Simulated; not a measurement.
# The Bi2Te2Se quintuple layer monolayer under a gate

Wanted: Fermi level and gate voltage of the Bi2Te2Se quintuple layer monolayer as it is charged.

Calculated with an electronic-structure code; plane-wave DFT, PBE-D3(BJ), built-in PAW, in the first sound run; inputs show where later runs differ.

### 1. Starting point

The cell holds 5 atoms: 2 Te, 2 Bi and 1 Se. Its edges and angles: a = 4.350 Å, b = 4.350 Å, c = 45.400 Å, α = 90.0°, β = 90.0°, γ = 120.0°. Vacuum lies along c.

### 2. Relaxing the slab

The starting cell is a guess, so the in-plane lattice and the atoms are relaxed first, with the slab cut off from its images along the normal.

input.yaml reads:

```yaml
crystal:
  lattice:
    - [4.35, 0.0, 0.0]
    - [-2.175, 3.7672105065, 0.0]
    - [0.0, 0.0, 45.4000000022]
  atoms:
    - { symbol: Te, position: [0.3333333333, 0.6666666667, 0.4207048458] }
    - { symbol: Bi, position: [0.6666666667, 0.3333333333, 0.4570484581] }
    - { symbol: Se, position: [0.0, 0.0, 0.5] }
    - { symbol: Bi, position: [0.3333333333, 0.6666666667, 0.5429515419] }
    - { symbol: Te, position: [0.6666666667, 0.3333333333, 0.5792951542] }
  periodic: [true, true, false]
kpoints:
  mp_grid: { grid: [12, 12, 1] }
hamiltonian:
  xc: pbe
  dispersion: d3bj
scf:
  occupations: { method: fermi_dirac, width: 0.05 }
  convergence: { dr2_threshold: 1.0e-09 }
relax:
  f_tol: 0.004
  max_steps: 90
  cell: {}
output:
  write_potential: true
  write_density: true
  volumetric_format: npy
```

The run is started by

```bash
> dft run input.yaml --threads 4 --pin off --max-ram 16384MiB --backend cpu --events-out ev --progress --plain --runs-dir out
```

Numbers of over 12 decimals in the logs are rounded to 6 here.

Output:

```text
Warning: relax.cell: scf.convergence.dr2_threshold = 1e-9 eV is looser than the 1.69010275792e-10 eV advised for a relaxation that steers and ends on the stress (1e-10 eV for each atom of the cell: 5, times the square of relax.cell.stress_2d_tol = 0.05 N/m over 17.2 Å (the atoms' height at the walk's start and 5 Å past either face), 2.907e-2 GPa, over a crystal's default 0.05). What an SCF threshold leaves in a stress goes as its square root, and in the free energy as the threshold itself, and one threshold admits the most on a small cell: [figures from the program's tests cut] Set scf.convergence.dr2_threshold to 1.69010275792e-10 eV or tighter. [rest of the remark cut]
Engine: dft, aarch64-unknown-linux-gnu
Pseudopotentials: kind: paw
Pseudopotential: Te, paw, valence charge 16, recommended cutoff 420 eV (normal), Te.paw
Pseudopotential: Bi, paw, valence charge 15, recommended cutoff 420 eV (normal), Bi.paw
Pseudopotential: Se, paw, valence charge 16, recommended cutoff 420 eV (normal), Se.paw
Functional definition: PBE
  parameter kappa = 0.804
  parameter beta = 0.066725
  exchange = pbe_x(kappa = kappa, mu = beta*pi^2/3)
  correlation = pbe_c(beta = beta)
Crystal: 5 atoms, lattice volume = 743.986 Å³
Basis set: ecut = 420 eV, 14629 PW (Γ), exchange–correlation on 60×60×640 points (8 copies of the dense FFT grid, shifted against one another)
Bands: 47, of which v1, the nominal top of the filled ones, is band 39 counted from 1 (38 counted from 0)
Symmetry: 12 space group operations
Space group: P-3m1 (ITA 164), of the structure as read, at distance tolerance 9.1e-5 Å
k-points: 19 of 144
Non-local potential: Te, projectors of the file, l = 0: 2, l = 1: 2, l = 2: 2, l = 3: 2
Non-local potential: Bi, projectors of the file, l = 0: 2, l = 1: 2, l = 2: 2, l = 3: 2
Non-local potential: Se, projectors of the file, l = 0: 2, l = 1: 2, l = 2: 3, l = 3: 1
PAW form: soft (Blöchl's): semilocal exchange-correlation on the pseudo side does not see the compensation charge
PAW one-centre angular grid: Te, 590 points (default); XC on 64 Gauss nodes
PAW one-centre angular grid: Bi, 590 points (default); XC on 64 Gauss nodes
PAW one-centre angular grid: Se, 590 points (default); XC on 64 Gauss nodes
Initial density: superposition of atomic densities (neutral atoms: chi_scale 0, normalization atom), corrected by the library's trained network
Initial wavefunctions: pseudopotential atomic-orbital guess
Functional: x = pbe(κ = 0.804, μ = 0.219515), c = pbe(β = 0.066725)
SCF iter   1: F=—  HF=-44225.164044 eV  |F-HF|=—  |Δ(HF+E_count)|=         —  Δρ=6.69e-4  dr2=2.87e-2  ethr=1.77e-3  ⟨swp⟩=20.5  Hψ=5885  notcnv=0
preconditioner: auto → Resta (q_TF=auto, 1.873 Å⁻¹)  ε∞=1.7  [insulator: Δε(μ)=0.729 eV  Ē_g=8.519 eV  σ=0.050 eV  W_gap=1.00  n_scr=104 (ndim 8)  ℏωp=7.2 eV  f_vac=0.755  D(μ)=0.00/eV (n_scr^D=0)  ε∞_Penn≈1.7  vacuum switching on, ρ_ref=5.3e-3 e/Å³]
SCF iter   2: F=—  HF=-44225.171572 eV  |F-HF|=—  |Δ(HF+E_count)|=   7.53e-3  Δρ=1.09e-3  dr2=8.78e-2  ethr=3.68e-5  ⟨swp⟩=4.2  Hψ=2230  notcnv=0  defer=29
SCF iter   3: F=—  HF=-44225.162594 eV  |F-HF|=—  |Δ(HF+E_count)|=   8.98e-3  Δρ=2.21e-4  dr2=9.39e-4  ethr=3.68e-5  ⟨swp⟩=2.7  Hψ=1191  notcnv=0  defer=29
SCF iter   4: F=—  HF=-44225.163371 eV  |F-HF|=—  |Δ(HF+E_count)|=   7.77e-4  Δρ=1.15e-4  dr2=1.22e-4  ethr=1.20e-6  ⟨swp⟩=3.0  Hψ=1631  notcnv=0  defer=29
SCF iter   5: F=—  HF=-44225.163520 eV  |F-HF|=—  |Δ(HF+E_count)|=   1.49e-4  Δρ=4.60e-5  dr2=1.35e-5  ethr=1.56e-7  ⟨swp⟩=3.9  Hψ=1782  notcnv=0  defer=29
SCF iter   6: F=—  HF=-44225.163566 eV  |F-HF|=—  |Δ(HF+E_count)|=   4.58e-5  Δρ=1.15e-5  dr2=2.40e-6  ethr=1.73e-8  ⟨swp⟩=3.4  Hψ=1825  notcnv=0  defer=29
SCF iter   7: F=—  HF=-44225.163723 eV  |F-HF|=—  |Δ(HF+E_count)|=   1.58e-4  Δρ=3.70e-6  dr2=1.07e-7  ethr=3.08e-9  ⟨swp⟩=3.2  Hψ=1823  notcnv=0  defer=29
SCF iter   8: F=—  HF=-44225.163724 eV  |F-HF|=—  |Δ(HF+E_count)|=   3.17e-7  Δρ=1.09e-6  dr2=7.46e-9  ethr=1.37e-10  ⟨swp⟩=2.9  Hψ=1543  notcnv=0  defer=29
SCF iter   9: F=-44225.163724 eV  HF=-44225.163724 eV  |F-HF|=3.26e-9  |Δ(HF+E_count)|=   3.98e-8  Δρ=2.21e-7  dr2=3.37e-10  ethr=1.28e-12  ⟨swp⟩=12.5  Hψ=6738  notcnv=0
SCF 1 converged in 9 iterations: F = -44225.163724 eV  dr2 = 3.37e-10
  greatest PAW one-centre occupation: 1.000 electrons in one spin orbital (limit 2), on the Se atom at site 2 (counted from 0), in its partial waves of l = 2
relax step   1: F+E_penalty+E_count = -44225.16372370 eV  Δ(F+E_penalty+E_count) = +0.000e0 eV  max|allowed force component| = 9.965e-1 eV/Å  Δτ_max = 0.0000 Å  P = -0.842 N/m  Ω = 743.986 Å³  fix = [c, alpha, beta]  reactions: c -0.000 N/m  (9 SCF iters, accepted)
Crystal: 5 atoms, lattice volume = 728.642 Å³
Basis set: ecut = 420 eV, 14185 PW (Γ), exchange–correlation on 60×60×640 points (8 copies of the dense FFT grid, shifted against one another)
Initial density: handed on by an earlier stage of this run
Initial wavefunctions: those handed on with the density
iter 1 solved again at ethr=1.01e-3 eV; its pass at ethr=3.10e-3 eV (dr2=7.88e-1 eV) is discarded
SCF iter   1: F=—  HF=-44225.294767 eV  |F-HF|=—  |Δ(HF+E_count)|=         —  Δρ=3.10e-3  dr2=7.83e-1  ethr=1.01e-3  ⟨swp⟩=2.4  Hψ=5150  notcnv=0
preconditioner: auto → Resta (q_TF=auto, 1.880 Å⁻¹)  ε∞=1.7  [insulator: Δε(μ)=0.969 eV  Ē_g=8.509 eV  σ=0.050 eV  W_gap=1.00  n_scr=104 (ndim 8)  ℏωp=7.3 eV  f_vac=0.754  D(μ)=0.00/eV (n_scr^D=0)  ε∞_Penn≈1.7  vacuum switching on, ρ_ref=5.3e-3 e/Å³]
SCF iter   2: F=—  HF=-44225.512070 eV  |F-HF|=—  |Δ(HF+E_count)|=   2.17e-1  Δρ=6.77e-3  dr2=3.49e0  ethr=1.00e-3  ⟨swp⟩=5.8  Hψ=2220  notcnv=0  defer=14  recentre
SCF iter   3: F=—  HF=-44225.215201 eV  |F-HF|=—  |Δ(HF+E_count)|=   2.97e-1  Δρ=1.60e-3  dr2=1.07e-1  ethr=1.00e-3  ⟨swp⟩=4.5  Hψ=1540  notcnv=0  defer=28
SCF iter   4: F=—  HF=-44225.199881 eV  |F-HF|=—  |Δ(HF+E_count)|=   1.53e-2  Δρ=5.98e-4  dr2=3.09e-3  ethr=1.37e-4  ⟨swp⟩=3.5  Hψ=1441  notcnv=0  defer=28
SCF iter   5: F=—  HF=-44225.199860 eV  |F-HF|=—  |Δ(HF+E_count)|=   2.10e-5  Δρ=1.53e-4  dr2=1.43e-4  ethr=3.96e-6  ⟨swp⟩=3.0  Hψ=1434  notcnv=0  defer=28
SCF iter   6: F=—  HF=-44225.199962 eV  |F-HF|=—  |Δ(HF+E_count)|=   1.02e-4  Δρ=4.96e-5  dr2=1.24e-5  ethr=1.84e-7  ⟨swp⟩=3.0  Hψ=1699  notcnv=0  defer=28
SCF iter   7: F=—  HF=-44225.199987 eV  |F-HF|=—  |Δ(HF+E_count)|=   2.53e-5  Δρ=1.56e-5  dr2=2.03e-6  ethr=1.60e-8  ⟨swp⟩=3.1  Hψ=1753  notcnv=0  defer=28
SCF iter   8: F=—  HF=-44225.200143 eV  |F-HF|=—  |Δ(HF+E_count)|=   1.55e-4  Δρ=3.15e-6  dr2=7.42e-8  ethr=2.60e-9  ⟨swp⟩=2.5  Hψ=1640  notcnv=0  defer=28
[...]
SCF iter   3: F=—  HF=-44225.298871 eV  |F-HF|=—  |Δ(HF+E_count)|=   5.12e-2  Δρ=7.18e-4  dr2=1.76e-2  ethr=1.99e-4  ⟨swp⟩=4.3  Hψ=1556  notcnv=0  defer=27
SCF iter   4: F=—  HF=-44225.295862 eV  |F-HF|=—  |Δ(HF+E_count)|=   3.01e-3  Δρ=2.34e-4  dr2=4.14e-4  ethr=2.25e-5  ⟨swp⟩=2.9  Hψ=1225  notcnv=0  defer=27
SCF iter   5: F=—  HF=-44225.295862 eV  |F-HF|=—  |Δ(HF+E_count)|=   5.06e-7  Δρ=5.09e-5  dr2=2.73e-5  ethr=5.30e-7  ⟨swp⟩=3.0  Hψ=1475  notcnv=0  defer=27
SCF iter   6: F=—  HF=-44225.295857 eV  |F-HF|=—  |Δ(HF+E_count)|=   4.63e-6  Δρ=2.08e-5  dr2=5.41e-6  ethr=3.50e-8  ⟨swp⟩=2.9  Hψ=1758  notcnv=0  defer=27
SCF iter   7: F=—  HF=-44225.296015 eV  |F-HF|=—  |Δ(HF+E_count)|=   1.58e-4  Δρ=6.09e-6  dr2=5.41e-7  ethr=6.94e-9  ⟨swp⟩=2.9  Hψ=1793  notcnv=0  defer=27
SCF iter   8: F=—  HF=-44225.296016 eV  |F-HF|=—  |Δ(HF+E_count)|=   1.32e-7  Δρ=1.25e-6  dr2=1.31e-8  ethr=6.93e-10  ⟨swp⟩=3.1  Hψ=1357  notcnv=0  defer=27
SCF iter   9: F=-44225.296016 eV  HF=-44225.296016 eV  |F-HF|=1.50e-9  |Δ(HF+E_count)|=   1.64e-8  Δρ=3.68e-7  dr2=6.16e-10  ethr=1.28e-12  ⟨swp⟩=10.3  Hψ=7572  notcnv=0
SCF 3 converged in 9 iterations: F = -44225.296016 eV  dr2 = 6.16e-10
relax step   3: F+E_penalty+E_count = -44225.29601563 eV  Δ(F+E_penalty+E_count) = -9.587e-2 eV  max|allowed force component| = 3.250e-2 eV/Å  Δτ_max = 0.0876 Å  P = -0.658 N/m  Ω = 728.264 Å³  energy of the carried Pulay correction = +5.639e-4 eV  fix = [c, alpha, beta]  reactions: c -0.000 N/m  (9 SCF iters, accepted)
[...]
relax step   4: F+E_penalty+E_count = -44225.29987015 eV  Δ(F+E_penalty+E_count) = -3.855e-3 eV  max|allowed force component| = 1.324e-2 eV/Å  Δτ_max = 0.0102 Å  P = -0.241 N/m  Ω = 721.776 Å³  energy of the carried Pulay correction = +8.001e-4 eV  fix = [c, alpha, beta]  reactions: c -0.000 N/m  (8 SCF iters, accepted)
[...]
relax step   5: F+E_penalty+E_count = -44225.30063987 eV  Δ(F+E_penalty+E_count) = -7.697e-4 eV  max|allowed force component| = 6.073e-4 eV/Å  Δτ_max = 0.0074 Å  P = +0.004 N/m  Ω = 717.728 Å³  energy of the carried Pulay correction = +9.486e-4 eV  fix = [c, alpha, beta]  reactions: c +0.000 N/m  (7 SCF iters, accepted)
Initial wavefunctions: pseudopotential atomic-orbital guess (no wavefunctions were taken with the density)
iter 1 solved again at ethr=2.06e-6 eV; its pass at ethr=3.10e-3 eV (dr2=1.60e-3 eV) is discarded
SCF iter   1: F=—  HF=-44225.299933 eV  |F-HF|=—  |Δ(HF+E_count)|=         —  Δρ=1.96e-5  dr2=5.09e-7  ethr=2.06e-6  ⟨swp⟩=5.1  Hψ=8658  notcnv=0
eigensolver tolerance schedule: the retry pair's looser diagonalisation over-reported the residual by 3152.20 of it (diagonalisation noise at an unbounded share of the residual, at the tolerance the schedule requests for it); recorded, not acted on — ethr = c·dr2/N_el stays at c = 1.0e-1
preconditioner: auto → Resta (q_TF=auto, 1.885 Å⁻¹)  ε∞=1.7  [insulator: Δε(μ)=0.926 eV  Ē_g=8.601 eV  σ=0.050 eV  W_gap=1.00  n_scr=92 (ndim 8)  ℏωp=7.3 eV  f_vac=0.754  D(μ)=0.00/eV (n_scr^D=0)  ε∞_Penn≈1.7  vacuum switching on, ρ_ref=5.4e-3 e/Å³]
SCF iter   2: F=—  HF=-44225.299688 eV  |F-HF|=—  |Δ(HF+E_count)|=   2.45e-4  Δρ=9.09e-6  dr2=1.08e-7  ethr=6.52e-10  ⟨swp⟩=5.5  Hψ=2989  notcnv=0
SCF iter   3: F=—  HF=-44225.299688 eV  |F-HF|=—  |Δ(HF+E_count)|=   1.69e-7  Δρ=2.26e-6  dr2=8.17e-8  ethr=1.39e-10  ⟨swp⟩=3.0  Hψ=1583  notcnv=0
SCF iter   4: F=—  HF=-44225.299688 eV  |F-HF|=—  |Δ(HF+E_count)|=   2.82e-9  Δρ=1.45e-6  dr2=8.93e-8  ethr=1.05e-10  ⟨swp⟩=2.7  Hψ=1177  notcnv=0
SCF iter   5: F=—  HF=-44225.299688 eV  |F-HF|=—  |Δ(HF+E_count)|=   6.43e-9  Δρ=6.27e-7  dr2=3.76e-9  ethr=1.05e-10  ⟨swp⟩=1.6  Hψ=995  notcnv=0
SCF iter   6: F=-44225.299688 eV  HF=-44225.299688 eV  |F-HF|=1.75e-10  |Δ(HF+E_count)|=  3.71e-10  Δρ=2.16e-7  dr2=2.63e-10  ethr=1.28e-12  ⟨swp⟩=14.1  Hψ=7520  notcnv=0
SCF 6 converged in 6 iterations: F = -44225.299688 eV  dr2 = 2.63e-10
relax step   6: F+E_penalty+E_count = -44225.29968840 eV  Δ(F+E_penalty+E_count) = +9.515e-4 eV  max|allowed force component| = 5.478e-4 eV/Å  Δτ_max = 0.0000 Å  P = +0.004 N/m  Ω = 717.728 Å³  fix = [c, alpha, beta]  reactions: c +0.000 N/m  stress off target by 4.22e-3 N/m on what of the cell is left free  SCF on the basis re-selected at this cell (its energy is not comparable with the rows above)  (6 SCF iters)
basis re-selected at this cell: Δ(F+E_penalty+E_count) = +9.515e-4 eV, ΔP = -0.000 N/m vs the last step (what re-selecting the basis moved, of the pressure what is left beyond the Pulay correction that the steps carried, after the strain that the cell walked since its last selection, with what the two solves' SCF thresholds leave and, on support functions, any second-order correction that the steps lacked; it is no m [...]
WARN: The output density's exchange-correlation potential varies sharply where the density is thin. Do not read a vacuum level from v_tot or v_xc, or from such a field of the output density. On a cell that repeats whose density bears no net charge and no dipole along the vacuum's axis use v_es (v_loc + v_h of the components); under efield.dipole_correction with no amplitude use v_es + v_field, which holds any externa [...]
SCF converged after 6 iterations
Free energy (F): -44225.299688 eV
Harris-Foulkes:  -44225.299688 eV  (|F-HF|=1.75e-10)
Internal energy: -44225.299683 eV  (E = F + TS)
E sigma→0 (E₀):  -44225.299686 eV
Entropy (-TS):   -0.000005 eV (-0.001 meV/atom)
Fermi energy:    -4.851670 eV
--- Per-component energies (eV) ---
  E_band       = -2199.632848
  E_kinetic    = 1081.604733
  E_local      = -297365.516438  (includes V_loc(G=0)·N_el)
  E_nonlocal   = -93.273416
  E_hartree    = 147942.803480
  E_xc         = -656.237834
  E_vxc        = -595.560648  (∫ρ·V_xc dr)
  E_paw        = -32561.330229  (= ΣΔE_a)
  E_vpaw       = -1112.488274  (= ΣTr[D̂ρ^β])
  E_aug_tail   = -0.001827  (compensation charges beyond the density's cutoff)
  E_ewald      = 137428.383111
  E_disp       = -1.731264  (pairwise vdW)
  E_smearing   = -0.000005  (= −TS)
  E_closure    = 0.000000  (closes the sum)
  Σ components = -44225.299688   (vs F -44225.299688, Δ=0.00e0)
--- Forces (eV/Å), atoms counted from 1 ---
  atom   1  Te     0.00000000    -0.00000000     0.00042142
  atom   2  Bi    -0.00000000    -0.00000000    -0.00054785
  atom   3  Se     0.00000000     0.00000000     0.00000000
  atom   4  Bi    -0.00000000     0.00000000     0.00054785
  atom   5  Te     0.00000000     0.00000000    -0.00042142
  max |Σ_I F_I| component: 6.36e-18 eV/Å
--- 2D stress c σ (N/m, compression-positive) ---
        0.004215      -0.000000      -0.000000
       -0.000000       0.004215      -0.000000
       -0.000000      -0.000000       0.000000
  P = ½ c Tr σ = 0.0042 N/m
--- Band table (eV; the first three rows and the last of 19) ---
  k-point 0: bands = [... 35 lower, -6.0157, -5.7797, -5.7203, -5.7203, -4.4549, -3.6032, -3.6032, -2.8801, ... 4 higher]
  k-point 1: bands = [... 35 lower, -6.1044, -5.9807, -5.7361, -5.3805, -4.0603, -3.6025, -3.4847, -2.7871, ... 4 higher]
  k-point 2: bands = [... 35 lower, -6.3615, -5.7938, -5.7780, -5.5566, -3.8628, -3.2258, -3.0855, -2.5446, ... 4 higher]
  k-point 18: bands = [... 35 lower, -7.6061, -6.6993, -5.8560, -5.8560, -3.5104, -2.4521, -2.4521, -1.6165, ... 4 higher]
  the weakly bound empty levels are not read free of the cell's end (no_gap_told)
--- Relaxed structure (5 steps of the walk, 5 accepted, 1 SCFs on fresh bases) ---
  F+E_penalty+E_count = -44225.29968840 eV   max|allowed force component| = 5.478e-4 eV/Å   (the final SCF, on the basis selected at the relaxed cell)
  cell:  # Å, volume = 717.7277 Å³
    - [4.272545, 0, 0]
    - [-2.136272, 3.700132, 0]
    - [0, 0, 45.4000000022]
  atoms:
    - { symbol: Te, position: [0.333333, 0.666667, 0.419990] }
    - { symbol: Bi, position: [0.666667, 0.333333, 0.459195] }
    - { symbol: Se, position: [0, 0, 0.5] }
    - { symbol: Bi, position: [0.333333, 0.666667, 0.540805] }
    - { symbol: Te, position: [0.666667, 0.333333, 0.580010] }
```

Run time: 67 s. Hardware: 4 threads of Arm Neoverse V1, shared host; peak memory 1.5 GiB; 4.4 min of CPU time.

Step by step:

```tsv
step	energy less that of the first step (eV)	largest force component (eV/Å)	volume (Å³)
1	0.0000	0.9965	743.99
2	-0.0364	0.9364	728.64
3	-0.1323	0.0325	728.26
4	-0.1361	0.0132	721.78
5	-0.1369	0.0006	717.73
6*	-0.1360	0.0005	717.73
```

Relaxation steps marked * repeat the geometry before them on a plane-wave basis chosen anew for their cell, so energy and pressure can jump there.

The run keeps the 12 symmetry operations that it works with, so distortions that break them were not tested.

```tsv
cell as run	before	after	change
a (Å)	4.350	4.273	-1.8 %
b (Å)	4.350	4.273	-1.8 %
```

The atoms that moved most (Å, along periodic axes as changes of fractional coordinates times the final cell, across vacuum about the mean position):

```tsv
atom	dx	dy	dz	length
Bi4	0.000	0.000	-0.097	0.097
Bi2	0.000	0.000	0.097	0.097
Te1	0.000	0.000	-0.032	0.032
Te5	0.000	0.000	0.032	0.032
```

The relaxed structure:

```xyz
5
Lattice="4.2725 0.0000 0.0000 -2.1363 3.7001 0.0000 0.0000 0.0000 45.4000" Properties=species:S:1:pos:R:3
Te    0.0000    2.4668   19.0675
Bi    2.1363    1.2334   20.8475
Se    0.0000    0.0000   22.7000
Bi    0.0000    2.4668   24.5525
Te    2.1363    1.2334   26.3325
```

The lattice constant a goes from 4.350 to 4.273 Å.

[end of part 1 of 3]

[Logs are printed without paths, hosts, clocks, repeated set-up lines and the standing remarks that a program may print on its own settings, such as how far it seeks lower states.]

[Hosts, paths, dates, database ids (printed as entryN), source tags and the programs' standing remarks are cut or masked in the printed files.]

[Maps of the electrostatic potential energy from the program leave out the sawtooth potential of an applied field or a dipole correction, so their vacuum need not be flat; planar profiles and work functions include it.]
